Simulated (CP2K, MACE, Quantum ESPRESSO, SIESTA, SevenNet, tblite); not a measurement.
# Counterpoise by hand: twisted h-SiC/h-AlN monolayer on bilayer, 46.83° (114 atoms), CP2K double zeta, PBE+D3(BJ)

The cell holds 114 atoms (38 Si, 38 C, 19 Al and 19 N). Recipe: h-SiC (a = 3.1 Å) under h-AlN (a = 3.13 Å), monolayer on bilayer, commensurate cell of 19 unit cells a layer, twist 46.83 deg, both strained to the mean lattice constant; facing planes 3.19, 3.39 Å apart; 12 Å of vacuum; layers as built, displaced by a Gaussian of 0.01 Å.

Calculated with CP2K 2026.2: PBE+D3(BJ); DZVP-MOLOPT-SR, GTH-PBE potentials, 600 Ry; k-points Γ. All runs use one cell and frozen positions; the face is 159.7 Å².

| run | free energy (eV) |
| --- | --- |
| whole cell | -16205.375 |
| lower part alone | -9949.243 |
| upper part alone | -6252.183 |
| lower part, with the upper part's basis functions | -9949.415 |
| upper part, with the lower part's basis functions | -6252.279 |

Task: Find the interaction energy per area with and without counterpoise, and the basis set superposition error of each part.

Worked:

Uncorrected: -16205.375 − (-9949.243) − (-6252.183) = -3.949 eV, or -24.7 meV/Å².

The added functions change the lower part by -9949.415 − (-9949.243) = -0.172 eV and the upper part by -6252.279 − (-6252.183) = -0.096 eV, both downwards, as a larger basis should.

Counterpoise: -16205.375 − (-9949.415) − (-6252.279) = -3.681 eV, or -23.1 meV/Å².

A plane-wave run of the same three cells (Quantum ESPRESSO, PBE+D3(BJ); plane waves, SSSP efficiency, 60/480 Ry; k-points Γ), whose basis doesn't follow the atoms, gives -3.827 eV, or -24.0 meV/Å². The uncorrected value lies 0.8 meV/Å² from it and the corrected one 0.9, on the other side.

Limits: the two programs also differ in potentials, and the geometry isn't a DFT minimum.

Wall times in the study that this comes from, which may hold more runs than are used here, on shared hosts:

| program | run | level | formula | atoms | k-mesh | basis | hardware | runs | wall time |
| --- | --- | --- | --- | --- | --- | --- | --- | --- | --- |
| Quantum ESPRESSO's pw.x | SCF | PBE+D3(BJ) | AlSi2C2N; SiC; AlN | 38 to 114 | 1×1×1 | – | 4 MPI ranks of Arm Neoverse V1 | 3 | 5.3 to 15 min each |

[Hosts, paths, dates, database ids (printed as entryN), source tags and the programs' standing remarks are cut or masked in the printed files.]

[This study's Quantum ESPRESSO runs used version 7.5.]
